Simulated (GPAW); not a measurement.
# Geometry or basis: what sets the conductance of 1,4-phenylene between two Pd chains

How well does 1,4-phenylene between two Pd chains conduct once its atoms have relaxed, and how much do cheaper levels lose?

Main program and level: GPAW 26.7.0; GPAW LCAO, PAW setups; relaxation of the junction within the symmetry of its start, lead ends held, in the first sound run; inputs show where later runs differ.

Most raw output is cut from this account.

## (1) Starting point

The cell holds 26 atoms: 16 Pd, 6 C and 4 H. Its edges and angles: a = 10.798 Å, b = 9.000 Å, c = 44.470 Å, α = 90.0°, β = 90.0°, γ = 90.0°. Regions: left lead, 8 atoms (8 Pd); channel, 10 atoms (6 C and 4 H); right lead, 8 atoms (8 Pd). Vacuum lies along a and b. The structure is stacked along c, and the current runs across the ab planes.

## (2) Relaxation

Transmission follows bond lengths closely, so the atoms between the held lead ends are relaxed first, within whatever symmetry the start has.

The input, run.py:

```python
import json
from ase import Atoms
from ase.constraints import FixAtoms
from ase.optimize import BFGS
from gpaw import GPAW, FermiDirac

device = Atoms(
    ['Pd', 'Pd', 'Pd', 'Pd', 'Pd', 'Pd', 'Pd', 'Pd', 'C', 'H', 'H', 'C', 'C', 'C', 'C', 'H', 'H', 'C', 'Pd', 'Pd', 'Pd', 'Pd', 'Pd', 'Pd', 'Pd', 'Pd'],
    positions=[
        [5.39909, 4.50000, 1.25000],
        [5.39909, 4.50000, 3.75000],
        [5.39909, 4.50000, 6.25000],
        [5.39909, 4.50000, 8.75000],
        [5.39909, 4.50000, 11.25000],
        [5.39909, 4.50000, 13.75000],
        [5.39909, 4.50000, 16.25000],
        [5.39909, 4.50000, 18.75000],
        [5.39909, 4.50000, 20.84000],
        [7.54818, 4.50000, 20.99405],
        [3.25000, 4.50000, 20.99405],
        [6.60705, 4.50000, 21.53741],
        [4.19114, 4.50000, 21.53741],
        [6.60705, 4.50000, 22.93224],
        [4.19114, 4.50000, 22.93224],
        [7.54818, 4.50000, 23.47560],
        [3.25000, 4.50000, 23.47560],
        [5.39909, 4.50000, 23.62965],
        [5.39909, 4.50000, 25.71965],
        [5.39909, 4.50000, 28.21965],
        [5.39909, 4.50000, 30.71965],
        [5.39909, 4.50000, 33.21965],
        [5.39909, 4.50000, 35.71965],
        [5.39909, 4.50000, 38.21965],
        [5.39909, 4.50000, 40.71965],
        [5.39909, 4.50000, 43.21965]],
    cell=[[10.79818, 0.0, 0.0], [0.0, 9.0, 0.0], [0.0, 0.0, 44.46965]],
    pbc=True)

device.set_constraint(FixAtoms([0, 1, 2, 3, 4, 5, 6, 19, 20, 21, 22, 23, 24, 25]))
device.calc = GPAW(mode='lcao', basis='dzp', xc='PBE', h=0.18,
                   kpts={'size': (1, 1, 2), 'gamma': True},
                   symmetry={'tolerance': 1e-3, 'extra_ids': [1, 1, 1, 1, 1, 1, 1, 0, 0, 0, 0, 0, 0, 0, 0, 0, 0, 0, 0, 1, 1, 1, 1, 1, 1, 1]},
                   occupations=FermiDirac(0.1), maxiter=250,
                   mixer=dict(beta=0.1, nmaxold=8, weight=100.0),
                   convergence=dict(density=0.0001), txt='relax.txt')
path = []
opt = BFGS(device, maxstep=0.15)
opt.attach(lambda: path.append((device.get_potential_energy(), device.positions.tolist(), device.get_forces().tolist())))
relaxed = bool(opt.run(fmax=0.05, steps=50))
json.dump(dict(relaxed=relaxed, path=path, positions=device.positions.tolist(), moments=device.get_magnetic_moments().tolist(),
               forces=device.get_forces(apply_constraint=False).tolist()), open('result.json', 'w'))
```

Launch:

```sh
OMP_NUM_THREADS=1 OPENBLAS_NUM_THREADS=1 python run.py
```

Wall time 23 min (1 thread of Arm Neoverse V1, shared host); peak memory 2.6 GiB.

The steps of the relaxation:

```
step  energy less that of the first step (eV)  largest force (eV/Å)
   1                                   0.0000                1.4965
   2                                  -0.1386                0.9660
   3                                  -0.2165                0.5411
   4                                  -0.2267                0.3493
   5                                  -0.2434                0.2285
   6                                  -0.2472                0.0974
   7                                  -0.2481                0.0278
```

The atoms that moved most (Å):

```
atom      dx     dy      dz  length
Pd19   0.000  0.000  -0.090   0.090
 Pd8   0.000  0.000   0.090   0.090
 H11  -0.045  0.000  -0.003   0.045
 H17  -0.045  0.000   0.003   0.045
 H10   0.045  0.000  -0.003   0.045
 H16   0.045  0.000   0.003   0.045
  C9   0.000  0.000  -0.023   0.023
 C18   0.000  0.000   0.023   0.023
```

The relaxation lowered the energy of the cell by 0.248 eV (energies extrapolated to zero smearing; the optimiser's log prints free energies). The largest force left on a free atom is 0.028 eV/Å.

## (3) GPAW, dzp

The script solves lead and junction separately, takes H and S in the orbital basis, and joins semi-infinite leads through their self-energies; the dzp basis is the working standard.

This step: GPAW LCAO, PAW setups; Landauer transmission from Green's functions with principal layers (ASE), zero bias (GPAW 26.7.0).

The input, run.py:

```python
import json
import numpy as np
from ase import Atoms
from ase.transport.calculators import TransportCalculator
from gpaw import GPAW, FermiDirac
from gpaw.lcao.tools import get_lcao_hamiltonian
from scipy.linalg import eigh

# The junction with lead layers at both ends, along the third cell vector
device = Atoms(
    ['Pd', 'Pd', 'Pd', 'Pd', 'Pd', 'Pd', 'Pd', 'Pd', 'C', 'H', 'H', 'C', 'C', 'C', 'C', 'H', 'H', 'C', 'Pd', 'Pd', 'Pd', 'Pd', 'Pd', 'Pd', 'Pd', 'Pd'],
    positions=[
        [5.39909, 4.50000, 1.25000],
        [5.39909, 4.50000, 3.75000],
        [5.39909, 4.50000, 6.25000],
        [5.39909, 4.50000, 8.75000],
        [5.39909, 4.50000, 11.25000],
        [5.39909, 4.50000, 13.75000],
        [5.39909, 4.50000, 16.25000],
        [5.39909, 4.50000, 18.83994],
        [5.39909, 4.50000, 20.81660],
        [7.59333, 4.50000, 20.99084],
        [3.20485, 4.50000, 20.99084],
        [6.62052, 4.50000, 21.52442],
        [4.17767, 4.50000, 21.52442],
        [6.62052, 4.50000, 22.94523],
        [4.17767, 4.50000, 22.94523],
        [7.59333, 4.50000, 23.47881],
        [3.20485, 4.50000, 23.47881],
        [5.39909, 4.50000, 23.65305],
        [5.39909, 4.50000, 25.62971],
        [5.39909, 4.50000, 28.21965],
        [5.39909, 4.50000, 30.71965],
        [5.39909, 4.50000, 33.21965],
        [5.39909, 4.50000, 35.71965],
        [5.39909, 4.50000, 38.21965],
        [5.39909, 4.50000, 40.71965],
        [5.39909, 4.50000, 43.21965]],
    cell=[[10.79818, 0.0, 0.0], [0.0, 9.0, 0.0], [0.0, 0.0, 44.46965]],
    pbc=True)

# One principal layer of the lead: the first 5 atoms of the device
lead = Atoms(
    ['Pd', 'Pd', 'Pd', 'Pd', 'Pd'],
    positions=[
        [5.39909, 4.50000, 1.25000],
        [5.39909, 4.50000, 3.75000],
        [5.39909, 4.50000, 6.25000],
        [5.39909, 4.50000, 8.75000],
        [5.39909, 4.50000, 11.25000]],
    cell=[[10.79818, 0.0, 0.0], [0.0, 9.0, 0.0], [0.0, 0.0, 12.5]],
    pbc=True)

settings = dict(mode='lcao', basis='dzp', xc='PBE', h=0.2,
                occupations=FermiDirac(0.1), maxiter=250,
                mixer=dict(beta=0.1, nmaxold=8, weight=100.0),
                convergence=dict(density=0.0001))
energies = np.arange(-2, 2 + 1e-9, 0.025)
eta = 0.0001
n1, n2 = 1, 1
# k and -k transmit alike, so half of the mesh across the current serves
mesh = [(i, j) for i in range(n1) for j in range(n2) if (i, j) <= (-i % n1, -j % n2)]
weights = np.array([1 if (i, j) == (-i % n1, -j % n2) else 2 for i, j in mesh]) / (n1 * n2)

# [... helper functions left out ...]
fermi_lead = ground_state(lead, (1, 1, 9), 'lead.txt')
fermi_device = ground_state(device, (1, 1, 2), 'device.txt')
# [... loop over the mesh left out, but for ...]
        # Shift the lead onto the potential of the device's first layer
        shift = ((H[:, 0, 0] - H0[:, 0, 0]) / S0[0, 0]).real.mean()
# [...]
kT = 8.617333e-5 * 300
bias = [0.1, 0.2, 0.5, 1.0, 1.5, 2.0]
# [... integrals and printing left out ...]
```

Run time: 6.3 min. Hardware: 1 thread; peak memory 2 GiB.

This step gave:

```
conductance                                    : 1.275 G₀
largest coupling past the next principal layer : 1.07e-4 eV
largest misfit of the first principal layer    : 0.07042 eV
shift that aligns the lead                     : -5.53e-4 eV
basis functions of the junction                : 530
basis functions of a principal layer           : 135
transmission at the Fermi level (one spin)     : 1.302
```

One spin. The transmission, zone mean by energy, zero at the Fermi level:

energy (eV), transmission, zone mean and a bar:
```
   -2.000       0.97 ##############
   -1.900       1.03 ###############
   -1.800       1.04 ###############
   -1.700       1.05 ###############
   -1.600       1.05 ###############
   -1.500       1.04 ###############
   -1.400       1.02 ###############
   -1.300       0.99 ###############
   -1.200       0.96 ##############
   -1.100       0.93 ##############
   -1.000       0.94 ##############
   -0.925       2.04 ##############################
   -0.900       1.24 ##################
   -0.800       1.05 ###############
   -0.700       1.08 ################
   -0.600       1.04 ###############
   -0.500       1.00 ###############
   -0.400       1.15 #################
   -0.300       1.27 ###################
   -0.200       1.34 ####################
   -0.100       1.35 ####################
    0.000       1.30 ###################
    0.100       0.99 ###############
    0.200       0.93 ##############
    0.250       0.95 ##############
    0.300       0.94 ##############
    0.400       0.84 ############
    0.500       0.60 #########
    0.600       0.35 #####
    0.700       0.19 ###
    0.800       0.10 ##
    0.900       0.06 #
    1.000       0.04 #
    1.100       0.02 
    1.200       0.01 
    1.300       0.01 
    1.400       0.01 
    1.500       0.00 
    1.600       0.00 
    1.700       0.00 
    1.800       0.00 
    1.900       0.00 
    2.000       0.00
```

Not self-consistent under bias; the bias window is split evenly. Table of current through one cell, from the zero-bias transmission by bias:

```
bias (V)  current through one cell, from the zero-bias transmission (μA)
   0.100                                                            9.80
   0.200                                                            19.2
   0.500                                                            45.5
   1.000                                                            84.4
   1.500                                                             111
   2.000                                                             136
```

Table of transmission of the three most open eigenchannels by energy, zero at the Fermi level:

```
energy (eV)  channel 1  channel 2  channel 3
     -2.000      0.893     0.0720     6.4e-4
     -1.900      0.963     0.0635    0.00131
     -1.800      0.986     0.0561    0.00203
     -1.700      0.994     0.0497    0.00282
     -1.600      0.997     0.0442    0.00374
     -1.500      0.992     0.0395    0.00475
     -1.400      0.976     0.0356    0.00569
     -1.300      0.949     0.0324    0.00629
     -1.200      0.920     0.0296    0.00632
     -1.100      0.901     0.0266    0.00578
     -1.000      0.905     0.0273    0.00490
     -0.900      0.932      0.209     0.0882
     -0.800      0.972     0.0576     0.0162
     -0.700      0.997     0.0652     0.0155
     -0.600      0.971     0.0672    0.00238
     -0.500      0.885      0.113    0.00214
     -0.400      0.773      0.380    0.00205
     -0.300      0.680      0.592    0.00211
     -0.200      0.701      0.632    0.00232
     -0.100      0.739      0.609    0.00250
      0.000      0.757      0.542    0.00209
      0.100      0.773      0.215     5.3e-4
      0.200      0.929     9.2e-9    1.5e-11
      0.300      0.942     9.4e-9          0
      0.400      0.844     9.5e-9          0
      0.500      0.604     9.7e-9          0
      0.600      0.348     9.9e-9          0
      0.700      0.187     1.0e-8          0
      0.800      0.103     1.0e-8          0
      0.900     0.0597     1.0e-8          0
      1.000     0.0363     1.1e-8          0
      1.100     0.0228     1.1e-8          0
      1.200     0.0147     1.1e-8          0
      1.300    0.00962     1.1e-8          0
      1.400    0.00631     1.1e-8          0
      1.500    0.00410     1.1e-8          0
      1.600    0.00262     1.2e-8          0
      1.700    0.00161     1.2e-8          0
      1.800     9.3e-4     1.2e-8          0
      1.900     4.8e-4     1.2e-8          0
      2.000     2.1e-4     1.2e-8          0
```

Couplings past the next layer reach 1.1e-4 eV, small enough to drop; the matrix elements of the cell's first layer differ from the bulk lead's by up to 0.070 eV. That layer keeps its own values in the calculation, and only beyond it is the lead taken as perfect. The Fermi levels of lead and junction count from different zeros of potential, one for each periodic cell; with both set to zero, the small remaining shift is what aligns them. By hand: G = 1.275 × 77.48 μS = 98.8 μS, a resistance of 10.1 kΩ; at 0.1 V a linear junction would pass 9.88 μA, and the integral over the bias window gives 9.80 μA.

## (4) Single-zeta polarised basis

The second zeta is dropped, the polarisation orbitals stay.

Changes to run.py since step 3:

```diff
@@ -53,3 +53,3 @@
 
-settings = dict(mode='lcao', basis='dzp', xc='PBE', h=0.2,
+settings = dict(mode='lcao', basis='szp(dzp)', xc='PBE', h=0.2,
                 occupations=FermiDirac(0.1), maxiter=250,
```

Elapsed: 3.4 min, on 1 thread; peak memory 1.9 GiB.

Numbers from this step:

- conductance: 1.075 G₀
- largest coupling past the next principal layer: 1.09e-4 eV
- largest misfit of the first principal layer: 0.05979 eV
- shift that aligns the lead: 4.00e-4 eV
- basis functions of the junction: 310
- basis functions of a principal layer: 75
- transmission at the Fermi level (one spin): 1.084

One spin. The transmission, zone mean by energy, zero at the Fermi level:

```
energy (eV)  transmission, zone mean
     -2.000                     1.01
     -1.800                    0.976
     -1.600                    0.954
     -1.400                    0.900
     -1.200                    0.860
     -1.150                     1.91
     -1.000                    0.968
     -0.800                     1.02
     -0.600                    0.731
     -0.400                    0.546
     -0.200                     1.10
     -0.100                     1.17
      0.000                     1.08
      0.200                    0.996
      0.400                    0.532
      0.600                    0.101
      0.800                   0.0268
      1.000                  0.00986
      1.200                  0.00429
      1.400                  0.00198
      1.600                   9.0e-4
      1.800                   3.6e-4
      2.000                   1.1e-4
```

Not self-consistent under bias; the bias window is split evenly. The current through one cell, from the zero-bias transmission by bias:

```
bias (V)  current through one cell, from the zero-bias transmission (μA)
   0.100                                                            8.33
   0.200                                                            16.6
   0.500                                                            40.8
   1.000                                                            65.7
   1.500                                                            82.9
   2.000                                                             103
```

Transmission of the three most open eigenchannels against energy, zero at the Fermi level:

```
energy (eV)  channel 1  channel 2  channel 3
     -2.000      0.965     0.0391    0.00596
     -1.900      0.944     0.0357    0.00523
     -1.800      0.938     0.0326    0.00495
     -1.700      0.934     0.0298    0.00499
     -1.600      0.921     0.0273    0.00515
     -1.500      0.899     0.0251    0.00519
     -1.400      0.872     0.0231    0.00492
     -1.300      0.851     0.0205    0.00432
     -1.200      0.849    0.00813    0.00355
     -1.100      0.875     0.0398    0.00439
     -1.000      0.931     0.0340    0.00218
     -0.900      0.987     0.0410    0.00498
     -0.800      0.982     0.0394    0.00137
     -0.700      0.863     0.0441    0.00114
     -0.600      0.672     0.0583     9.9e-4
     -0.500      0.499     0.0863     9.0e-4
     -0.400      0.384      0.161     8.8e-4
     -0.300      0.419      0.323     9.3e-4
     -0.200      0.805      0.297    0.00102
     -0.100      0.901      0.267    0.00102
      0.000      0.947      0.136     5.0e-4
      0.100      0.987    6.1e-10    4.1e-11
      0.200      0.996    6.1e-10          0
      0.300      0.894    6.1e-10          0
      0.400      0.532    6.2e-10          0
      0.500      0.232    6.2e-10          0
      0.600      0.101    6.2e-10          0
      0.700     0.0494    6.2e-10          0
      0.800     0.0268    6.2e-10          0
      0.900     0.0158    6.0e-10          0
      1.000    0.00986    5.9e-10          0
      1.100    0.00642    5.6e-10          0
      1.200    0.00429    5.2e-10          0
      1.300    0.00291    4.7e-10          0
      1.400    0.00198    4.0e-10          0
      1.500    0.00135    3.1e-10          0
      1.600     9.0e-4    2.1e-10          0
      1.700     5.9e-4    9.7e-11          0
      1.800     3.6e-4    9.0e-12          0
      1.900     2.1e-4    5.9e-11          0
      2.000     1.1e-4    6.8e-10          0
```

The conductance, 1.08 G₀, lies 16 % below that of the dzp run.

## (5) GPAW, sz: basis = "sz(dzp)"

One function for each valence shell of the setup, as for a first survey of a large system.

Changes to run.py since step 4:

```diff
@@ -53,3 +53,3 @@
 
-settings = dict(mode='lcao', basis='szp(dzp)', xc='PBE', h=0.2,
+settings = dict(mode='lcao', basis='sz(dzp)', xc='PBE', h=0.2,
                 occupations=FermiDirac(0.1), maxiter=250,
```

Wall time 2.4 min (1 thread); peak memory 1.8 GiB.

Numbers from this step:

| Quantity | Value |
| --- | --- |
| conductance | 0.9921 G₀ |
| largest coupling past the next principal layer | 1.08e-4 eV |
| largest misfit of the first principal layer | 0.05657 eV |
| shift that aligns the lead | -5.26e-5 eV |
| basis functions of the junction | 220 |
| basis functions of a principal layer | 60 |
| transmission at the Fermi level (one spin) | 0.9997 |

The conductance, 0.992 G₀, lies 22 % below that of the dzp run.

## (6) revPBE in the dzp basis: xc = "revPBE"

Back in the dzp basis, the functional changes from PBE to revPBE, to set the spread between functionals beside that between bases.

Changes to run.py since step 5:

```diff
@@ -53,3 +53,3 @@
 
-settings = dict(mode='lcao', basis='sz(dzp)', xc='PBE', h=0.2,
+settings = dict(mode='lcao', basis='dzp', xc='revPBE', h=0.2,
                 occupations=FermiDirac(0.1), maxiter=250,
```

Wall time 6.3 min (1 thread); peak memory 2 GiB.

This step gave:

```yaml
conductance: 1.238 G₀
largest_coupling_past_the_next_principal_layer: 1.03e-4 eV
largest_misfit_of_the_first_principal_layer: 0.07199 eV
shift_that_aligns_the_lead: -0.001063 eV
basis_functions_of_the_junction: 530
basis_functions_of_a_principal_layer: 135
transmission_at_the_fermi_level_one_spin: 1.265
```

One spin. Table of transmission, zone mean by energy, zero at the Fermi level:

```
energy (eV)  transmission, zone mean
     -2.000                    0.991
     -1.900                     1.04
     -1.800                     1.05
     -1.700                     1.05
     -1.600                     1.04
     -1.500                     1.03
     -1.400                     1.01
     -1.300                    0.981
     -1.200                    0.949
     -1.100                    0.926
     -1.000                    0.957
     -0.950                     2.08
     -0.900                     1.04
     -0.800                     1.05
     -0.700                     1.07
     -0.600                     1.02
     -0.500                    0.961
     -0.400                     1.10
     -0.300                     1.24
     -0.200                     1.31
     -0.125                     1.33
     -0.100                     1.33
      0.000                     1.26
      0.100                    0.918
      0.200                    0.929
      0.250                    0.947
      0.300                    0.941
      0.400                    0.844
      0.500                    0.603
      0.600                    0.345
      0.700                    0.184
      0.800                    0.101
      0.900                   0.0580
      1.000                   0.0350
      1.100                   0.0219
      1.200                   0.0140
      1.300                  0.00906
      1.400                  0.00588
      1.500                  0.00377
      1.600                  0.00235
      1.700                  0.00141
      1.800                   7.8e-4
      1.900                   3.8e-4
      2.000                   1.4e-4
```

The conductance, 1.24 G₀, lies 2.9 % below that of the dzp run.

(Part 1 of 2 ends here.)

[Logs are printed without paths, hosts, clocks, repeated set-up lines and the standing remarks that a program may print on its own settings, such as how far it seeks lower states.]

[Hosts, paths, dates, database ids (printed as entryN), source tags and the programs' standing remarks are cut or masked in the printed files.]
